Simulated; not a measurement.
Entries from a set of simulations; values are calculated unless marked as measured.

```
Surface bands of Sc(0001), 13 layers
1.0
     3.31000    0.00000    0.00000
     1.65500    2.86654    0.00000
     0.00000    0.00000   49.65684
Sc
13
Direct
  0.00000 0.00000 0.18522
  0.66667 0.66667 0.23580
  0.00000 0.00000 0.28836
  0.66667 0.66667 0.34062
  0.00000 0.00000 0.39375
  0.66667 0.66667 0.44687
  0.00000 0.00000 0.50000
  0.66667 0.66667 0.55313
  0.00000 0.00000 0.60625
  0.66667 0.66667 0.65938
  0.00000 0.00000 0.71164
  0.66667 0.66667 0.76420
  0.00000 0.00000 0.81478
# method: plane-wave DFT, PBE, built-in PAW
# program: unnamed code
# settings of one run: cutoff 420 eV, 12×12×1 k-mesh, Fermi-Dirac occupations, smearing width 0.05 eV, surface Sc(0001), 13 layers
# cost: 3 runs, 6.4 min in all on 4 threads of Arm Neoverse V2, shared host (the runs of this entry)
# notes: The program’s warnings: xc potential rough in thin density. The in-plane lattice is held at a typed value, so part of the relaxation answers the strain against the functional’s own lattice constant. Image-potential states are missing at this level, since the potential falls off too fast in the vacuum.
# work function: 3.49 eV
# surface-weighted level nearest the Fermi level at the zone centre: 0.0576 eV
# surface-weighted level nearest the Fermi level at K: -0.0165 eV
```

[Logs are printed without paths, hosts, clocks, repeated set-up lines and the standing remarks that a program may print on its own settings, such as how far it seeks lower states.]

[Hosts, paths, dates, database ids (printed as entryN), source tags and the programs' standing remarks are cut or masked in the printed files.]

[Maps of the electrostatic potential energy from the program leave out the sawtooth potential of an applied field or a dipole correction, so their vacuum need not be flat; planar profiles and work functions include it.]
